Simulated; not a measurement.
**3-layer 1T-ZrS2 (AB) in a perpendicular field**

Aim: how the 3-layer 1T-ZrS2 (AB) screens a field along its normal, and what the field does to its bands. A positive field points along +c.

Program: an electronic-structure code. Level of theory: plane-wave DFT, PBE-D3(BJ), built-in PAW. Results are calculated unless marked as measured.

### 1. The structure

The cell holds 9 atoms: 6 S and 3 Zr. Cell: a = 3.680 Å, b = 3.680 Å, c = 61.952 Å, α = 90.0°, β = 90.0°, γ = 120.0°. Regions: layer 1: 1T-ZrS2, 3 atoms (2 S and 1 Zr); layer 2: 1T-ZrS2, 3 atoms (2 S and 1 Zr); layer 3: 1T-ZrS2, 3 atoms (2 S and 1 Zr). Vacuum lies along c.

### 2. Relaxation

The starting cell is a guess, so the in-plane lattice and the atoms are relaxed first, with the slab cut off from its images along the normal.

input.yaml

```yaml
crystal:
  lattice:
    - [3.68, 0.0, 0.0]
    - [-1.84, 3.1869734859, 0.0]
    - [0.0, 0.0, 61.9524123884]
  atoms:
    - { symbol: S, position: [0.6666666667, 0.3333333333, 0.3752880494] }
    - { symbol: Zr, position: [0.0, 0.0, 0.4007172781] }
    - { symbol: S, position: [0.3333333333, 0.6666666667, 0.4261465068] }
    - { symbol: S, position: [0.0, 0.0, 0.4745707713] }
    - { symbol: Zr, position: [0.3333333333, 0.6666666667, 0.5] }
    - { symbol: S, position: [0.6666666667, 0.3333333333, 0.5254292287] }
    - { symbol: S, position: [0.6666666667, 0.3333333333, 0.5738534932] }
    - { symbol: Zr, position: [0.0, 0.0, 0.5992827219] }
    - { symbol: S, position: [0.3333333333, 0.6666666667, 0.6247119506] }
  periodic: [true, true, false]
kpoints:
  mp_grid: { grid: [12, 12, 1] }
hamiltonian:
  xc: pbe
  dispersion: d3bj
scf:
  occupations: { method: fermi_dirac, width: 0.05 }
  convergence: { dr2_threshold: 1.0e-09 }
relax:
  f_tol: 0.004
  max_steps: 90
  cell: {}
output:
  write_potential: true
  write_density: true
  volumetric_format: npy
```

Started as:

```bash
$ dft run input.yaml --threads 4 --pin off --max-ram 8192MiB --backend cpu --events-out ev --progress --plain --runs-dir out
```

Numbers of over 12 decimals in the logs are rounded to 6 here.

Output:

```text
Warning: relax.cell: scf.convergence.dr2_threshold = 1e-9 eV is looser than the 1.38926344052e-10 eV advised for a relaxation that steers and ends on the stress (1e-10 eV for each atom of the cell: 9, times the square of relax.cell.stress_2d_tol = 0.05 N/m over 25.5 Å (the atoms' height at the walk's start and 5 Å past either face), 1.964e-2 GPa, over a crystal's default 0.05). What an SCF threshold leaves in a stress goes as its square root, and in the free energy as the threshold itself, and one threshold admits the most on a small cell: [figures from the program's tests cut] Set scf.convergence.dr2_threshold to 1.38926344052e-10 eV or tighter. [rest of the remark cut]
Engine: dft, aarch64-unknown-linux-gnu
Pseudopotentials: kind: paw
Pseudopotential: S, paw, valence charge 6, recommended cutoff 420 eV (normal), S.paw
Pseudopotential: Zr, paw, valence charge 12, recommended cutoff 420 eV (normal), Zr.paw
Functional definition: PBE
  parameter kappa = 0.804
  parameter beta = 0.066725
  exchange = pbe_x(kappa = kappa, mu = beta*pi^2/3)
  correlation = pbe_c(beta = beta)
Crystal: 9 atoms, lattice volume = 726.582 Å³
Basis set: ecut = 420 eV, 14175 PW (Γ), exchange–correlation on 50×50×864 points (8 copies of the dense FFT grid, shifted against one another)
Bands: 45, of which v1, the nominal top of the filled ones, is band 36 counted from 1 (35 counted from 0)
Symmetry: 6 space group operations
Space group: P3m1 (ITA 156), of the structure as read, at distance tolerance 9.0e-5 Å
k-points: 19 of 144 (time reversal used)
Non-local potential: S, projectors of the file, l = 0: 2, l = 1: 2, l = 2: 2
Non-local potential: Zr, projectors of the file, l = 0: 3, l = 1: 2, l = 2: 2, l = 3: 2
PAW form: soft (Blöchl's): semilocal exchange-correlation on the pseudo side does not see the compensation charge
PAW one-centre angular grid: S, 110 points (default); XC on 64 Gauss nodes
PAW one-centre angular grid: Zr, 590 points (default); XC on 64 Gauss nodes
Initial density: superposition of atomic densities (neutral atoms: chi_scale 0, normalization atom), corrected by the library's trained network
Initial wavefunctions: pseudopotential atomic-orbital guess
Functional: x = pbe(κ = 0.804, μ = 0.219515), c = pbe(β = 0.066725)
SCF iter   1: F=—  HF=-17979.941708 eV  |F-HF|=—  |Δ(HF+E_count)|=         —  Δρ=6.46e-4  dr2=8.12e-3  ethr=1.77e-3  ⟨swp⟩=10.0  Hψ=5015  notcnv=0  defer=4
preconditioner: auto → Resta (q_TF=auto, 1.856 Å⁻¹)  ε∞=2.9  [insulator: Δε(μ)=0.600 eV  Ē_g=6.918 eV  σ=0.050 eV  W_gap=0.99  n_scr=36 (ndim 8)  ℏωp=9.5 eV  f_vac=0.693  D(μ)=0.01/eV (n_scr^D=0)  ε∞_Penn≈2.9  vacuum switching on, ρ_ref=3.5e-3 e/Å³]
SCF iter   2: F=—  HF=-17979.941358 eV  |F-HF|=—  |Δ(HF+E_count)|=   3.50e-4  Δρ=4.43e-4  dr2=6.13e-3  ethr=1.13e-5  ⟨swp⟩=3.6  Hψ=2266  notcnv=0  defer=29
SCF iter   3: F=—  HF=-17979.941316 eV  |F-HF|=—  |Δ(HF+E_count)|=   4.17e-5  Δρ=2.55e-4  dr2=1.59e-3  ethr=8.52e-6  ⟨swp⟩=2.1  Hψ=1076  notcnv=0  defer=29
SCF iter   4: F=—  HF=-17979.941838 eV  |F-HF|=—  |Δ(HF+E_count)|=   5.22e-4  Δρ=1.36e-4  dr2=4.75e-4  ethr=2.21e-6  ⟨swp⟩=2.8  Hψ=1349  notcnv=0  defer=29
SCF iter   5: F=—  HF=-17979.942085 eV  |F-HF|=—  |Δ(HF+E_count)|=   2.47e-4  Δρ=4.78e-5  dr2=4.62e-5  ethr=6.60e-7  ⟨swp⟩=2.7  Hψ=1406  notcnv=0  defer=29
SCF iter   6: F=—  HF=-17979.942348 eV  |F-HF|=—  |Δ(HF+E_count)|=   2.64e-4  Δρ=2.60e-5  dr2=1.90e-5  ethr=6.42e-8  ⟨swp⟩=2.9  Hψ=1504  notcnv=0  defer=29
SCF iter   7: F=—  HF=-17979.942349 eV  |F-HF|=—  |Δ(HF+E_count)|=   1.17e-6  Δρ=1.23e-5  dr2=1.46e-6  ethr=2.65e-8  ⟨swp⟩=2.6  Hψ=1320  notcnv=0  defer=29
SCF iter   8: F=—  HF=-17979.942627 eV  |F-HF|=—  |Δ(HF+E_count)|=   2.78e-4  Δρ=4.71e-6  dr2=5.07e-7  ethr=2.02e-9  ⟨swp⟩=2.7  Hψ=1622  notcnv=0  defer=29
SCF iter   9: F=—  HF=-17979.942627 eV  |F-HF|=—  |Δ(HF+E_count)|=   3.21e-7  Δρ=2.58e-6  dr2=2.92e-7  ethr=7.05e-10  ⟨swp⟩=2.7  Hψ=1362  notcnv=0  defer=29
SCF iter  10: F=—  HF=-17979.942627 eV  |F-HF|=—  |Δ(HF+E_count)|=   3.52e-8  Δρ=8.15e-7  dr2=3.84e-9  ethr=4.05e-10  ⟨swp⟩=2.5  Hψ=1186  notcnv=0  defer=29
SCF iter  11: F=—  HF=-17979.942627 eV  |F-HF|=—  |Δ(HF+E_count)|=   1.85e-8  Δρ=3.28e-7  dr2=1.19e-9  ethr=1.39e-12  ⟨swp⟩=12.2  Hψ=7318  notcnv=0
SCF iter  12: F=-17979.942627 eV  HF=-17979.942627 eV  |F-HF|=1.46e-9  |Δ(HF+E_count)|=   8.63e-9  Δρ=1.93e-7  dr2=8.52e-10  ethr=1.39e-12  ⟨swp⟩=10.0  Hψ=5627  notcnv=0
SCF 1 converged in 12 iterations: F = -17979.942627 eV  dr2 = 8.52e-10
  greatest PAW one-centre occupation: 0.995 electrons in one spin orbital (limit 2), on the Zr atom at site 4 (counted from 0), in its partial waves of l = 0
relax step   1: F+E_penalty+E_count = -17979.94262733 eV  Δ(F+E_penalty+E_count) = +0.000e0 eV  max|allowed force component| = 1.622e0 eV/Å  Δτ_max = 0.0000 Å  P = -11.505 N/m  Ω = 726.582 Å³  fix = [c, alpha, beta]  reactions: c -0.000 N/m  (12 SCF iters, accepted)
Crystal: 9 atoms, lattice volume = 713.459 Å³
Basis set: ecut = 420 eV, 13743 PW (Γ), exchange–correlation on 50×50×864 points (8 copies of the dense FFT grid, shifted against one another)
Initial density: handed on by an earlier stage of this run
Initial wavefunctions: those handed on with the density
iter 1 solved again at ethr=1.19e-3 eV; its pass at ethr=3.10e-3 eV (dr2=8.55e-1 eV) is discarded
SCF iter   1: F=—  HF=-17980.618547 eV  |F-HF|=—  |Δ(HF+E_count)|=         —  Δρ=5.84e-3  dr2=9.59e-1  ethr=1.19e-3  ⟨swp⟩=2.1  Hψ=5521  notcnv=0
preconditioner: auto → Resta (q_TF=auto, 1.862 Å⁻¹)  ε∞=2.8  [insulator: Δε(μ)=1.036 eV  Ē_g=7.207 eV  σ=0.050 eV  W_gap=1.00  n_scr=36 (ndim 8)  ℏωp=9.6 eV  f_vac=0.698  D(μ)=0.00/eV (n_scr^D=0)  ε∞_Penn≈2.8  vacuum switching on, ρ_ref=3.8e-3 e/Å³]
SCF iter   2: F=—  HF=-17980.431772 eV  |F-HF|=—  |Δ(HF+E_count)|=   1.87e-1  Δρ=2.71e-3  dr2=9.26e-2  ethr=1.19e-3  ⟨swp⟩=3.2  Hψ=1576  notcnv=0
SCF iter   3: F=—  HF=-17980.410644 eV  |F-HF|=—  |Δ(HF+E_count)|=   2.11e-2  Δρ=1.04e-3  dr2=1.07e-2  ethr=1.29e-4  ⟨swp⟩=3.1  Hψ=1842  notcnv=0  defer=10
SCF iter   4: F=—  HF=-17980.409327 eV  |F-HF|=—  |Δ(HF+E_count)|=   1.32e-3  Δρ=4.29e-4  dr2=3.95e-3  ethr=1.49e-5  ⟨swp⟩=3.1  Hψ=1828  notcnv=0  defer=10
SCF iter   5: F=—  HF=-17980.409031 eV  |F-HF|=—  |Δ(HF+E_count)|=   2.96e-4  Δρ=1.93e-4  dr2=6.28e-4  ethr=5.49e-6  ⟨swp⟩=2.8  Hψ=1274  notcnv=0  defer=10
SCF iter   6: F=—  HF=-17980.409040 eV  |F-HF|=—  |Δ(HF+E_count)|=   9.78e-6  Δρ=6.46e-5  dr2=5.22e-5  ethr=8.73e-7  ⟨swp⟩=2.9  Hψ=1471  notcnv=0  defer=12
[...]
SCF iter  10: F=—  HF=-17980.568381 eV  |F-HF|=—  |Δ(HF+E_count)|=   4.49e-8  Δρ=2.42e-6  dr2=1.73e-7  ethr=2.52e-10  ⟨swp⟩=3.0  Hψ=1828  notcnv=0  defer=13
SCF iter  11: F=—  HF=-17980.568381 eV  |F-HF|=—  |Δ(HF+E_count)|=   1.52e-8  Δρ=8.15e-7  dr2=1.72e-8  ethr=2.40e-10  ⟨swp⟩=2.7  Hψ=1276  notcnv=0  defer=13
SCF iter  12: F=—  HF=-17980.568381 eV  |F-HF|=—  |Δ(HF+E_count)|=   1.92e-9  Δρ=4.51e-7  dr2=3.92e-9  ethr=2.39e-11  ⟨swp⟩=3.1  Hψ=1677  notcnv=0  defer=13
SCF iter  13: F=-17980.568381 eV  HF=-17980.568381 eV  |F-HF|=1.13e-10  |Δ(HF+E_count)|=   1.27e-9  Δρ=2.04e-7  dr2=5.41e-10  ethr=1.39e-12  ⟨swp⟩=10.9  Hψ=6439  notcnv=0
SCF 3 converged in 13 iterations: F = -17980.568381 eV  dr2 = 5.41e-10
relax step   3: F+E_penalty+E_count = -17980.56838051 eV  Δ(F+E_penalty+E_count) = -1.591e-1 eV  max|allowed force component| = 9.515e-2 eV/Å  Δτ_max = 0.1917 Å  P = -1.250 N/m  Ω = 715.997 Å³  energy of the carried Pulay correction = +2.544e-4 eV  fix = [c, alpha, beta]  reactions: c -0.000 N/m  (13 SCF iters, accepted)
[...]
relax step   4: F+E_penalty+E_count = -17980.57307071 eV  Δ(F+E_penalty+E_count) = -4.690e-3 eV  max|allowed force component| = 1.632e-2 eV/Å  Δτ_max = 0.0543 Å  P = -0.477 N/m  Ω = 714.084 Å³  energy of the carried Pulay correction = +3.007e-4 eV  fix = [c, alpha, beta]  reactions: c -0.000 N/m  (12 SCF iters, accepted)
[...]
relax step   5: F+E_penalty+E_count = -17980.57390184 eV  Δ(F+E_penalty+E_count) = -8.311e-4 eV  max|allowed force component| = 1.433e-2 eV/Å  Δτ_max = 0.0399 Å  P = -0.036 N/m  Ω = 712.171 Å³  energy of the carried Pulay correction = +3.472e-4 eV  fix = [c, alpha, beta]  reactions: c -0.000 N/m  (11 SCF iters, accepted)
[...]
relax step   6: F+E_penalty+E_count = -17980.57393318 eV  Δ(F+E_penalty+E_count) = -3.134e-5 eV  max|allowed force component| = 9.013e-3 eV/Å  Δτ_max = 0.0073 Å  P = +0.028 N/m  Ω = 712.127 Å³  energy of the carried Pulay correction = +3.483e-4 eV  fix = [c, alpha, beta]  reactions: c +0.000 N/m  (10 SCF iters, accepted)
[...]
relax step   7: F+E_penalty+E_count = -17980.57394457 eV  Δ(F+E_penalty+E_count) = -1.139e-5 eV  max|allowed force component| = 1.622e-4 eV/Å  Δτ_max = 0.0027 Å  P = -0.000 N/m  Ω = 712.121 Å³  energy of the carried Pulay correction = +3.484e-4 eV  fix = [c, alpha, beta]  reactions: c -0.000 N/m  (8 SCF iters, accepted)
Initial wavefunctions: pseudopotential atomic-orbital guess (no wavefunctions were taken with the density)
iter 1 solved again at ethr=7.47e-8 eV; its pass at ethr=3.10e-3 eV (dr2=5.38e-5 eV) is discarded
SCF iter   1: F=—  HF=-17980.573196 eV  |F-HF|=—  |Δ(HF+E_count)|=         —  Δρ=9.58e-6  dr2=8.19e-8  ethr=7.47e-8  ⟨swp⟩=6.9  Hψ=9645  notcnv=0
preconditioner: auto → Resta (q_TF=auto, 1.862 Å⁻¹)  ε∞=2.8  [insulator: Δε(μ)=0.899 eV  Ē_g=7.248 eV  σ=0.050 eV  W_gap=1.00  n_scr=36 (ndim 8)  ℏωp=9.6 eV  f_vac=0.698  D(μ)=0.00/eV (n_scr^D=0)  ε∞_Penn≈2.8  vacuum switching on, ρ_ref=3.8e-3 e/Å³]
SCF iter   2: F=—  HF=-17980.573552 eV  |F-HF|=—  |Δ(HF+E_count)|=   3.55e-4  Δρ=4.89e-6  dr2=2.74e-8  ethr=1.14e-10  ⟨swp⟩=4.2  Hψ=2570  notcnv=0
SCF iter   3: F=—  HF=-17980.573552 eV  |F-HF|=—  |Δ(HF+E_count)|=   5.57e-8  Δρ=1.78e-6  dr2=2.40e-8  ethr=3.81e-11  ⟨swp⟩=3.4  Hψ=1846  notcnv=0
SCF iter   4: F=—  HF=-17980.573552 eV  |F-HF|=—  |Δ(HF+E_count)|=   4.72e-9  Δρ=3.44e-7  dr2=2.12e-9  ethr=3.34e-11  ⟨swp⟩=2.3  Hψ=1125  notcnv=0
SCF iter   5: F=-17980.573552 eV  HF=-17980.573552 eV  |F-HF|=4.66e-10  |Δ(HF+E_count)|=  2.58e-10  Δρ=1.37e-7  dr2=1.73e-10  ethr=1.39e-12  ⟨swp⟩=15.8  Hψ=7210  notcnv=0
SCF 8 converged in 5 iterations: F = -17980.573552 eV  dr2 = 1.73e-10
relax step   8: F+E_penalty+E_count = -17980.57355165 eV  Δ(F+E_penalty+E_count) = +3.929e-4 eV  max|allowed force component| = 2.162e-4 eV/Å  Δτ_max = 0.0000 Å  P = +0.002 N/m  Ω = 712.121 Å³  fix = [c, alpha, beta]  reactions: c +0.000 N/m  stress off target by 2.19e-3 N/m on what of the cell is left free  SCF on the basis re-selected at this cell (its energy is not comparable with the rows above)  (5 SCF iters)
basis re-selected at this cell: Δ(F+E_penalty+E_count) = +3.929e-4 eV, ΔP = +0.002 N/m vs the last step (what re-selecting the basis moved, of the pressure what is left beyond the Pulay correction that the steps carried, after the strain that the cell walked since its last selection, with what the two solves' SCF thresholds leave and, on support functions, any second-order correction that the steps lacked; it is no m [...]
SCF converged after 5 iterations
Free energy (F): -17980.573552 eV
Harris-Foulkes:  -17980.573552 eV  (|F-HF|=4.66e-10)
Internal energy: -17980.573540 eV  (E = F + TS)
E sigma→0 (E₀):  -17980.573546 eV
Entropy (-TS):   -0.000012 eV (-0.001 meV/atom)
Fermi energy:    -5.922439 eV
--- Per-component energies (eV) ---
  E_band       = -1457.260086
  E_kinetic    = 1641.576417
  E_local      = -396510.666444  (includes V_loc(G=0)·N_el)
  E_nonlocal   = 403.923662
  E_hartree    = 197188.552232
  E_xc         = -1071.112878
  E_vxc        = -1101.526816  (∫ρ·V_xc dr)
  E_paw        = -12461.565465  (= ΣΔE_a)
  E_vpaw       = -267.674361  (= ΣTr[D̂ρ^β])
  E_aug_tail   = 0.000081  (compensation charges beyond the density's cutoff)
  E_ewald      = 192831.470824
  E_disp       = -2.751968  (pairwise vdW)
  E_smearing   = -0.000012  (= −TS)
  E_closure    = 0.000000  (closes the sum)
  Σ components = -17980.573552   (vs F -17980.573552, Δ=0.00e0)
--- Forces (eV/Å), atoms counted from 1 ---
  atom   1  S      0.00000000    -0.00000000    -0.00019945
  atom   2  Zr     0.00000000     0.00000000    -0.00013508
  atom   3  S      0.00000000     0.00000000     0.00003573
  atom   4  S      0.00000000    -0.00000000    -0.00009643
  atom   5  Zr    -0.00000000    -0.00000000    -0.00006252
  atom   6  S      0.00000000     0.00000000     0.00021647
  atom   7  S      0.00000000    -0.00000000    -0.00005572
  atom   8  Zr     0.00000000    -0.00000000     0.00017007
  atom   9  S      0.00000000     0.00000000     0.00012925
  max |Σ_I F_I| component: 2.33e-6 eV/Å
--- 2D stress c σ (N/m, compression-positive) ---
        0.002185      -0.000000       0.000000
        0.000000       0.002185       0.000000
        0.000000       0.000000       0.000000
  P = ½ c Tr σ = 0.0022 N/m
--- Band table (eV; the first three rows and the last of 19) ---
  k-point 0: bands = [... 32 lower, -6.4251, -6.4251, -6.3811, -6.3811, -4.7437, -4.7437, -4.7334, -4.7334, ... 5 higher]
  k-point 1: bands = [... 32 lower, -6.7000, -6.6313, -6.5850, -6.5261, -4.6871, -4.6653, -4.6398, -4.5025, ... 5 higher]
  k-point 2: bands = [... 32 lower, -7.0006, -6.9512, -6.8334, -6.4509, -4.7956, -4.7326, -4.6673, -4.0219, ... 5 higher]
  k-point 18: bands = [... 32 lower, -8.0233, -7.8214, -7.8199, -7.8045, -3.9870, -3.9713, -3.9610, -3.4030, ... 5 higher]
  the weakly bound empty levels are not read free of the cell's end (no_gap_told)
--- Relaxed structure (7 steps of the walk, 7 accepted, 1 SCFs on fresh bases) ---
  F+E_penalty+E_count = -17980.57355165 eV   max|allowed force component| = 2.162e-4 eV/Å   (the final SCF, on the basis selected at the relaxed cell)
  cell:  # Å, volume = 712.1210 Å³
    - [3.643195, -1.3620458675406554e-18, 0]
    - [-1.821598, 3.155100, 0]
    - [0, 0, 61.9524123884]
  atoms:
    - { symbol: S, position: [0.666667, 0.333333, 0.379476] }
    - { symbol: Zr, position: [4.362892438367036e-18, 0, 0.403052] }
    - { symbol: S, position: [0.333333, 0.666667, 0.426558] }
    - { symbol: S, position: [-1.5609349581958388e-19, 0, 0.474487] }
    - { symbol: Zr, position: [0.333333, 0.666667, 0.497996] }
    - { symbol: S, position: [0.666667, 0.333333, 0.521483] }
    - { symbol: S, position: [0.666667, 0.333333, 0.575454] }
    - { symbol: Zr, position: [-6.1752556017153445e-19, 0, 0.598952] }
    - { symbol: S, position: [0.333333, 0.666667, 0.622543] }
```

The job ended after 2.7 min (4 threads of Arm Neoverse V1, shared host; peak memory 1.4 GiB).

Relaxation path:

```
step  energy less that of the first step (eV)  largest force component (eV/Å)  volume (Å³)
   1                                   0.0000                          1.6221       726.58
   2                                  -0.4667                          0.8341       713.46
   3                                  -0.6258                          0.0952       716.00
   4                                  -0.6304                          0.0163       714.08
   5                                  -0.6313                          0.0143       712.17
   6                                  -0.6313                          0.0090       712.13
   7                                  -0.6313                          0.0002       712.12
  8*                                  -0.6309                          0.0002       712.12
```

Relaxation steps marked * repeat the geometry before them on a plane-wave basis chosen anew for their cell, so energy and pressure can jump there.

Forces are held to the 6 operations that the run works with; a distortion that breaks them can't arise in this run.

| cell as run | before | after | change |
| --- | --- | --- | --- |
| a (Å) | 3.680 | 3.643 | -1.0 % |
| b (Å) | 3.680 | 3.643 | -1.0 % |

The atoms that moved most (Å, along periodic axes as changes of fractional coordinates times the final cell, across vacuum about the mean position):

```
atom     dx     dy      dz  length
  S1  0.000  0.000   0.259   0.259
  S6  0.000  0.000  -0.244   0.244
 Zr2  0.000  0.000   0.145   0.145
  S9  0.000  0.000  -0.134   0.134
 Zr5  0.000  0.000  -0.124   0.124
  S7  0.000  0.000   0.099   0.099
  S3  0.000  0.000   0.025   0.025
 Zr8  0.000  0.000  -0.020   0.020
```

Final coordinates:

```cif
data_structure
_symmetry_space_group_name_H-M 'P 1'
_symmetry_Int_Tables_number 1
_cell_length_a 3.6432
_cell_length_b 3.6432
_cell_length_c 61.9524
_cell_angle_alpha 90.000
_cell_angle_beta 90.000
_cell_angle_gamma 120.000
_cell_volume 712.12
loop_
_atom_site_label
_atom_site_type_symbol
_atom_site_fract_x
_atom_site_fract_y
_atom_site_fract_z
_atom_site_occupancy
S1 S 0.66667 0.33333 0.37948 1
Zr2 Zr 0.00000 0.00000 0.40305 1
S3 S 0.33333 0.66667 0.42656 1
S4 S 0.00000 0.00000 0.47449 1
Zr5 Zr 0.33333 0.66667 0.49800 1
S6 S 0.66667 0.33333 0.52148 1
S7 S 0.66667 0.33333 0.57545 1
Zr8 Zr 0.00000 0.00000 0.59895 1
S9 S 0.33333 0.66667 0.62254 1
```

The lattice constant a goes from 3.680 to 3.643 Å.

[end of part 1 of 3]

[Logs are printed without paths, hosts, clocks, repeated set-up lines and the standing remarks that a program may print on its own settings, such as how far it seeks lower states.]

[Hosts, paths, dates, database ids (printed as entryN), source tags and the programs' standing remarks are cut or masked in the printed files.]

[Maps of the electrostatic potential energy from the program leave out the sawtooth potential of an applied field or a dipole correction, so their vacuum need not be flat; planar profiles and work functions include it.]
